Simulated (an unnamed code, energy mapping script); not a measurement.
## GaCo: energy mapping under PBE

Wanted: the magnetic order of GaCo, its couplings and an estimate of its ordering temperature, by PBE.

Calculated with the unnamed code; PBE; plane waves, collinear spin, no spin–orbit coupling.

### Step 1. Starting point

The structure is cubic, space group Pm-3m (No. 221). The conventional cell has a = 2.878 Å, b = 2.878 Å, c = 2.878 Å, α = 90.00°, β = 90.00°, γ = 90.00°. Ga has 8 Co at 2.49 Å nearest. Co has 8 Ga at 2.49 Å nearest. Farther neighbours are not listed.

Structure file:

```cif
data_structure
_symmetry_space_group_name_H-M 'Pm-3m'
_symmetry_Int_Tables_number 221
_cell_length_a 2.8780
_cell_length_b 2.8780
_cell_length_c 2.8780
_cell_angle_alpha 90.000
_cell_angle_beta 90.000
_cell_angle_gamma 90.000
_cell_volume 23.84
loop_
_atom_site_label
_atom_site_type_symbol
_atom_site_symmetry_multiplicity
_atom_site_Wyckoff_symbol
_atom_site_fract_x
_atom_site_fract_y
_atom_site_fract_z
_atom_site_occupancy
Ga1 Ga 1 b 0.50000 0.50000 0.50000 1
Co1 Co 1 a 0.00000 0.00000 0.00000 1
```

A plain semilocal functional is the cheapest rung. It tends to spread open shells too far.

### Step 2. Parallel start in cell A (4 atoms)

Each cell gets its own parallel run on the same mesh, so that most of the mesh error cancels in the differences.

input.yaml

```yaml
crystal:
  lattice:
    - [-2.878, 0.0, -2.878]
    - [0.0, -2.878, -2.878]
    - [-2.878, -2.878, 0.0]
  atoms:
    - { symbol: Ga, position: [0.25, 0.25, 0.25] }
    - { symbol: Ga, position: [0.75, 0.75, 0.75] }
    - { symbol: Co, position: [0.5, 0.5, 0.5], spin: 0.05 }
    - { symbol: Co, position: [0.0, 0.0, 0.0], spin: 0.05 }
magnetization:
  spin_polarized: true
kpoints:
  mp_grid: { grid: [12, 12, 12] }
hamiltonian:
  xc: pbe
scf:
  occupations: { method: fermi_dirac, width: 0.1 }
  max_iter: 50
output:
  eigenvalues: true
```

Command:

```bash
dft run input.yaml --threads 4 --pin off --max-ram 8192MiB --backend cpu --events-out ev --progress --plain --runs-dir out
```

Numbers of over 12 decimals in the logs are rounded to 6 here.

Log:

```text
Engine: dft, aarch64-unknown-linux-gnu
Pseudopotentials: kind: paw
Pseudopotential: Ga, paw, valence charge 13, recommended cutoff 420 eV (normal), Ga.paw
Pseudopotential: Co, paw, valence charge 17, recommended cutoff 420 eV (normal), Co.paw
Functional definition: PBE
  parameter kappa = 0.804
  parameter beta = 0.066725
  exchange = pbe_x(kappa = kappa, mu = beta*pi^2/3)
  correlation = pbe_c(beta = beta)
Crystal: 4 atoms, lattice volume = 47.676 Å³
Basis set: ecut = 420 eV, 941 PW (Γ)
Bands: 37, of which v1, the nominal top of the filled ones, is band 30 counted from 1 (29 counted from 0)
Symmetry: 96 space group operations
Space group: Pm-3m (ITA 221), of the structure as read, at distance tolerance 3.6e-5 Å
Magnetic group: BNS 221.92 (UNI 1594), of the structure as read, at distance tolerance 3.6e-5 Å
k-points: 72 of 1728
Non-local potential: Ga, projectors of the file, l = 0: 2, l = 1: 2, l = 2: 3, l = 3: 1
Non-local potential: Co, projectors of the file, l = 0: 3, l = 1: 2, l = 2: 3, l = 3: 1
PAW form: soft (Blöchl's): semilocal exchange-correlation on the pseudo side does not see the compensation charge
PAW one-centre angular grid: Ga, 590 points (default); XC on 64 Gauss nodes
PAW one-centre angular grid: Co, 590 points (default); XC on 64 Gauss nodes
Initial density: superposition of atomic densities (chi_scale 0.1, normalization cell)
Starting moments: Σ|m| = 0.1 μB on 2 of 4 sites
Initial wavefunctions: pseudopotential atomic-orbital guess
Functional: x = pbe(κ = 0.804, μ = 0.219515), c = pbe(β = 0.066725)
iter 1 solved again at ethr=1.68e-3 eV; its pass at ethr=3.10e-3 eV (dr2=1.01e0 eV) is discarded
SCF iter   1: F=—  HF=-17816.031633 eV  |F-HF|=—  |Δ(HF+E_count)|=         —  Δρ=2.99e-2 (↑2.99e-2 ↓2.83e-2)  dr2=1.01e0  dr2_m=1.55e-3  M=0.047 μB ∫|m|=0.060 μB  β_m=0.30  ethr=1.68e-3  ⟨swp⟩=1.1  Hψ=23939  notcnv=0
Mixer restart at iter 1: flushing history
preconditioner: auto → Kerker (q_TF=auto, 2.835 Å⁻¹)  [metal: Δε(μ)=0.019 eV  Ē_g=11.992 eV  σ=0.100 eV  W_gap=0.05  n_scr=14 (ndim 8)  ℏωp=35.7 eV  f_vac=0.000  D(μ)=2.62/eV (n_scr^D=26)]
spin=Collinear: Kerker preconditioning applied to the charge; magnetization (m = ρ↑ − ρ↓) channel mixes plain (no charge-response kernel on spin).
SCF iter   2: F=—  HF=-17816.708723 eV  |F-HF|=—  |Δ(HF+E_count)|=   6.77e-1  Δρ=2.04e-2 (↑1.90e-2 ↓2.04e-2)  dr2=7.70e-1  dr2_m=7.63e-4  M=0.046 μB ∫|m|=0.060 μB  β_m=0.40  ethr=1.68e-3  ⟨swp⟩=2.2  Hψ=6747  notcnv=0
SCF iter   3: F=—  HF=-17818.062910 eV  |F-HF|=—  |Δ(HF+E_count)|=    1.35e0  Δρ=1.88e-2 (↑1.74e-2 ↓1.88e-2)  dr2=7.46e-1  dr2_m=4.51e-4  M=0.043 μB ∫|m|=0.056 μB  β_m=0.42  ethr=1.28e-3  ⟨swp⟩=2.3  Hψ=6899  notcnv=0
SCF iter   4: F=—  HF=-17819.177646 eV  |F-HF|=—  |Δ(HF+E_count)|=    1.11e0  Δρ=1.21e-2 (↑1.12e-2 ↓1.21e-2)  dr2=3.84e-1  dr2_m=1.73e-4  M=0.036 μB ∫|m|=0.048 μB  β_m=0.42  ethr=1.24e-3  ⟨swp⟩=2.1  Hψ=7912  notcnv=0  defer=86
SCF iter   5: F=—  HF=-17819.421380 eV  |F-HF|=—  |Δ(HF+E_count)|=   2.44e-1  Δρ=1.04e-2 (↑1.04e-2 ↓9.76e-3)  dr2=7.61e-2  dr2_m=6.47e-5  M=0.028 μB ∫|m|=0.038 μB  β_m=0.58  ethr=6.41e-4  ⟨swp⟩=3.8  Hψ=10905  notcnv=0  defer=88
SCF iter   6: F=—  HF=-17819.392781 eV  |F-HF|=—  |Δ(HF+E_count)|=   2.86e-2  Δρ=8.09e-3 (↑8.09e-3 ↓7.60e-3)  dr2=5.57e-2  dr2_m=2.93e-5  M=0.025 μB ∫|m|=0.034 μB  β_m=0.79  ethr=1.27e-4  ⟨swp⟩=3.0  Hψ=10180  notcnv=0  defer=90
SCF iter   7: F=—  HF=-17819.404528 eV  |F-HF|=—  |Δ(HF+E_count)|=   1.17e-2  Δρ=1.44e-3 (↑1.44e-3 ↓1.09e-3)  dr2=2.03e-3  dr2_m=1.57e-5  M=0.022 μB ∫|m|=0.029 μB  β_m=0.90  ethr=9.28e-5  ⟨swp⟩=2.0  Hψ=9914  notcnv=0  defer=96
SCF iter   8: F=—  HF=-17819.405560 eV  |F-HF|=—  |Δ(HF+E_count)|=   1.03e-3  Δρ=5.00e-4 (↑5.00e-4 ↓1.64e-4)  dr2=1.57e-4  dr2_m=1.44e-5  M=0.019 μB ∫|m|=0.026 μB  β_m=0.95  ethr=3.39e-6  ⟨swp⟩=2.0  Hψ=7260  notcnv=0  defer=96
[...]
SCF 1 converged in 15 iterations: F = -17819.405615 eV  dr2 = 1.94e-9
  greatest PAW one-centre occupation: 1.001 electrons in one spin orbital (limit 2), on the Co atom at site 3 (counted from 0), in its partial waves of l = 1
Starting moments: Σ|m| = 6 μB on 2 of 4 sites
[...]
preconditioner: auto → Kerker (q_TF=auto, 2.835 Å⁻¹)  [metal: Δε(μ)=0.006 eV  Ē_g=12.247 eV  σ=0.100 eV  W_gap=0.01  n_scr=14 (ndim 8)  ℏωp=35.7 eV  f_vac=0.000  D(μ)=3.83/eV (n_scr^D=58)]
spin=Collinear: Kerker preconditioning applied to the charge; magnetization (m = ρ↑ − ρ↓) channel mixes plain (no charge-response kernel on spin).
[...]
spin-set hold released at iteration 9 (site moments contracting): the magnetisation degrees of freedom join the quasi-Newton model from the next iteration; the mixer history was flushed
[...]
SCF iter  15: F=—  HF=-17819.404826 eV  |F-HF|=—  |Δ(HF+E_count)|=   1.52e-3  Δρ=1.79e-3 (↑3.42e-4 ↓1.79e-3)  dr2=1.09e-3  dr2_m=3.19e-4  M=0.187 μB ∫|m|=0.249 μB  β_m=0.93  ethr=1.90e-7  ⟨swp⟩=2.7  Hψ=9966  notcnv=0  defer=105
SCF iter  16: F=—  HF=-17819.405324 eV  |F-HF|=—  |Δ(HF+E_count)|=   4.98e-4  Δρ=5.78e-4 (↑5.54e-4 ↓5.78e-4)  dr2=2.47e-5  dr2_m=1.27e-4  M=0.119 μB ∫|m|=0.157 μB  β_m=0.73  ethr=1.90e-7  ⟨swp⟩=2.5  Hψ=9973  notcnv=0  defer=102
SCF iter  17: F=—  HF=-17819.405416 eV  |F-HF|=—  |Δ(HF+E_count)|=   9.14e-5  Δρ=4.88e-4 (↑4.88e-4 ↓2.77e-4)  dr2=1.85e-5  dr2_m=6.27e-5  M=0.095 μB ∫|m|=0.124 μB  β_m=0.87  ethr=4.11e-8  ⟨swp⟩=2.1  Hψ=9624  notcnv=0  defer=102
SCF iter  18: F=—  HF=-17819.405557 eV  |F-HF|=—  |Δ(HF+E_count)|=   1.41e-4  Δρ=2.94e-4 (↑2.94e-4 ↓1.30e-4)  dr2=1.38e-5  dr2_m=1.87e-5  M=0.052 μB ∫|m|=0.069 μB  β_m=0.93  ethr=3.08e-8  ⟨swp⟩=3.0  Hψ=10078  notcnv=0  defer=102
SCF iter  19: F=—  HF=-17819.405615 eV  |F-HF|=—  |Δ(HF+E_count)|=   5.74e-5  Δρ=5.01e-5 (↑5.01e-5 ↓1.30e-5)  dr2=1.30e-6  dr2_m=3.01e-7  M=0.005 μB ∫|m|=0.007 μB  β_m=0.97  ethr=2.30e-8  ⟨swp⟩=2.9  Hψ=10432  notcnv=0  defer=100
iter 20 did not close the SCF: its close was put off for a magnetic moment that had not settled (scf_convergence_deferred on its scf_iter line)
SCF iter  20: F=-17819.405615 eV  HF=-17819.405615 eV  |F-HF|=3.22e-9  |Δ(HF+E_count)|=   2.67e-7  Δρ=1.48e-5 (↑1.48e-5 ↓8.27e-6)  dr2=2.61e-8  dr2_m=5.31e-8  M=-0.003 μB ∫|m|=0.004 μB  β_m=0.98  ethr=1.67e-10  ⟨swp⟩=2.0  Hψ=17464  notcnv=0
iter 21 did not close the SCF: its close was put off for a magnetic moment that had not settled (scf_convergence_deferred on its scf_iter line)
SCF iter  21: F=-17819.405615 eV  HF=-17819.405615 eV  |F-HF|=3.80e-8  |Δ(HF+E_count)|=   2.01e-7  Δρ=6.09e-6 (↑4.83e-6 ↓6.09e-6)  dr2=3.96e-8  dr2_m=2.47e-10  M=-0.000 μB ∫|m|=0.000 μB  β_m=0.94  ethr=4.35e-11  ⟨swp⟩=1.0  Hψ=16706  notcnv=0
SCF iter  22: F=-17819.405615 eV  HF=-17819.405615 eV  |F-HF|=1.86e-10  |Δ(HF+E_count)|=   4.91e-9  Δρ=7.03e-7 (↑2.57e-7 ↓7.03e-7)  dr2=2.61e-10  dr2_m=3.76e-11  M=-0.000 μB ∫|m|=0.000 μB  ethr=4.35e-11  ⟨swp⟩=1.0  Hψ=12020  notcnv=0
SCF 2 converged in 22 iterations: F = -17819.405615 eV  dr2 = 2.61e-10
WARN: the starting moments were not kept: the SCF closed with an absolute magnetisation of 2.9e-7 μB, where they sum to 0.1 μB in size (2 sites). That is at most 0.1 of that sum. Measured as dr2_m measures the in/out step, that magnetisation stands 1.7e-14 eV from none, at or under the dr2_threshold of 1.0e-7 eV: it is no larger than a step whose dr2_m would equal this threshold. The system may hold no moment; this S [...]
SCF converged after 15 iterations
Magnetization: 0.0000 μB (30.0000 up, 30.0000 down)
Absolute magnetization: 0.0000 μB (∫|ρ↑−ρ↓|, with the PAW one-centre terms)
Spin contamination: 0.0000 ħ² per cell (⟨S²⟩ above its minimum at these occupations)
Per-site moments (μB) at R_I (Å): [(3.100251327867852e-8, 1.028124), (3.100251331684305e-8, 1.028124), (2.0930273338011433e-8, 1.028124), (2.0930273457668264e-8, 1.028124)]
Free energy (F): -17819.405615 eV
Harris-Foulkes:  -17819.405615 eV  (|F-HF|=1.56e-9)
Internal energy: -17819.326718 eV  (E = F + TS)
E sigma→0 (E₀):  -17819.366167 eV
Entropy (-TS):   -0.078897 eV (-19.724 meV/atom)
Fermi energy:    16.883728 eV
--- Per-component energies (eV) ---
  E_band       = -432.522822
  E_kinetic    = 1146.951068
  E_local      = -8966.833249  (includes V_loc(G=0)·N_el)
  E_nonlocal   = 1769.327630
  E_hartree    = 3981.358446
  E_xc         = -457.933101
  E_vxc        = -529.052449  (∫ρ·V_xc dr)
  E_paw        = -7016.964631  (= ΣΔE_a)
  E_vpaw       = -1815.628648  (= ΣTr[D̂ρ^β])
  E_aug_tail   = -0.000065  (compensation charges beyond the density's cutoff)
  E_ewald      = -8275.232815
  E_smearing   = -0.078897  (= −TS)
  E_closure    = -0.000000  (closes the sum)
  Σ components = -17819.405615   (vs F -17819.405615, Δ=0.00e0)
--- Band table (eV; the first three rows and the last of 144) ---
  k-point 0 ↑: bands = [... 26 lower, 16.1841, 16.7182, 16.7182, 17.5604, 20.7204, 20.7204, 20.7204, 21.7023, ... 3 higher]
  k-point 1 ↑: bands = [... 26 lower, 16.1518, 16.6416, 16.6416, 17.7474, 19.5588, 20.4376, 20.4376, 21.9006, ... 3 higher]
  k-point 2 ↑: bands = [... 26 lower, 16.0553, 16.4328, 16.4328, 17.7512, 18.6816, 20.0842, 20.0842, 21.4596, ... 3 higher]
  k-point 71 ↓: bands = [... 26 lower, 15.4247, 15.4247, 15.9310, 15.9310, 16.9722, 16.9722, 21.7080, 21.7080, ... 3 higher]
```

Run time: 12 s. Hardware: 4 threads of Arm Neoverse V2, shared host; peak memory 0.5 GiB.

Reading the cycles: dr2 is the Hartree energy of the density residual (eV), the measure of convergence; HF is the Harris–Foulkes estimate of the energy, which meets the free energy F at convergence.

The run ends non-magnetic, not as typed: a moment turned or collapsed in the SCF or in the program's search for a lower state.

### Step 3. Order 2: parallel, cell B of 4 atoms

The parallel order again, as the reference for this cell.

This run holds the same structure in another cell (a 4.070 → 2.878 Å, b 4.070 → 2.878 Å, c 4.070 → 5.756 Å, α 60.0 → 90.0°, β 60.0 → 90.0°, γ 60.0 → 90.0°).

input.yaml, the sections that differ from step 2:

```yaml
crystal:
  lattice:
    - [2.878, 0.0, 0.0]
    - [0.0, 2.878, 0.0]
    - [0.0, 0.0, 5.756]
  atoms:
    - { symbol: Ga, position: [0.5, 0.5, 0.25] }
    - { symbol: Ga, position: [0.5, 0.5, 0.75] }
    - { symbol: Co, position: [0.0, 0.0, 0.0], spin: 0.05 }
    - { symbol: Co, position: [0.0, 0.0, 0.5], spin: 0.05 }
kpoints:
  mp_grid: { grid: [13, 13, 7] }
# magnetization, hamiltonian, scf, output: as in step 2
```

Log:

```text
[...]
Crystal: 4 atoms, lattice volume = 47.676 Å³
Basis set: ecut = 420 eV, 927 PW (Γ)
Bands: 37, of which v1, the nominal top of the filled ones, is band 30 counted from 1 (29 counted from 0)
Symmetry: 32 space group operations
[...]
k-points: 112 of 1183
[...]
Starting moments: Σ|m| = 0.1 μB on 2 of 4 sites
[...]
SCF iter  15: F=-17819.404833 eV  HF=-17819.404833 eV  |F-HF|=1.29e-8  |Δ(HF+E_count)|=  7.71e-10  Δρ=3.56e-6 (↑3.56e-6 ↓3.45e-6)  dr2=1.61e-8  dr2_m=1.68e-12  M=-0.000 μB ∫|m|=0.000 μB  ethr=5.07e-12  ⟨swp⟩=4.6  Hψ=28356  notcnv=0
SCF 1 converged in 15 iterations: F = -17819.404833 eV  dr2 = 1.61e-8
[...]
Symmetry: 16 space group operations
[...]
Starting moments: Σ|m| = 0.1 μB on 2 of 4 sites; this step starts from the density that it was given
[...]
SCF 2 converged in 7 iterations: F = -17819.405335 eV  dr2 = 2.27e-9
an SCF along what the orbitals of the run's state read of its open shells (or to have them read: on a GPU, or by another smearing), with 16 of the crystal's symmetry operations given up, reached no lower state that the run goes on to. This is no proof of a minimum
Starting moments: Σ|m| = 6 μB on 2 of 4 sites
[...]
SCF 3 converged in 22 iterations: F = -17819.404833 eV  dr2 = 5.75e-10
the search or the solves at the SCF's close seem to have found levels that the self-consistency loop had missed (the run counts 2). By its estimate they hold under 1e-12 electrons; where the run keeps them, the occupations were computed again with them
[...]
SCF converged after 15 iterations
Magnetization: -0.0000 μB (30.0000 up, 30.0000 down)
Absolute magnetization: 0.0000 μB (∫|ρ↑−ρ↓|, with the PAW one-centre terms)
[...]
Per-site moments (μB) at R_I (Å): [(2.8451534025424953e-7, 1.028124), (2.8451534025424953e-7, 1.028124), (-7.273856778135458e-6, 1.028124), (-7.273856778135458e-6, 1.028124)]
Free energy (F): -17819.404833 eV
[...]
Internal energy: -17819.324274 eV  (E = F + TS)
E sigma→0 (E₀):  -17819.364554 eV
Entropy (-TS):   -0.080559 eV (-20.140 meV/atom)
Fermi energy:    16.884691 eV
[...]
--- Band table (eV; the first three rows and the last of 224) ---
  k-point 0 ↑: bands = [... 26 lower, 16.1842, 16.1842, 16.1844, 16.1907, 17.0299, 22.0856, 22.0856, 22.0856, ... 3 higher]
  k-point 1 ↑: bands = [... 26 lower, 16.1182, 16.1182, 16.1847, 16.1904, 17.0506, 21.3412, 22.2574, 22.2574, ... 3 higher]
  k-point 2 ↑: bands = [... 26 lower, 15.9456, 15.9456, 16.1856, 16.1895, 17.1693, 19.8702, 22.7474, 22.7474, ... 3 higher]
  k-point 111 ↓: bands = [... 26 lower, 16.5278, 16.6078, 16.8334, 17.2115, 17.4937, 17.9654, 18.7943, 19.0294, ... 3 higher]
```

Wall time 57 s (4 threads); peak memory 1.4 GiB.

The run ends non-magnetic, not as typed: a moment turned or collapsed in the SCF or in the program's search for a lower state.

(Part 1 of 2 ends here.)

[Logs and program files are shortened in this print: banners, set-up blocks, solver, clock and traceback lines can be left out without a mark of their own.]

[Logs are printed without paths, hosts, clocks, repeated set-up lines and the standing remarks that a program may print on its own settings, such as how far it seeks lower states.]

[Hosts, paths, dates, database ids (printed as entryN), source tags and the programs' standing remarks are cut or masked in the printed files.]

[Where a cell is said to come from a database of computed structures, the database is the Materials Project.]
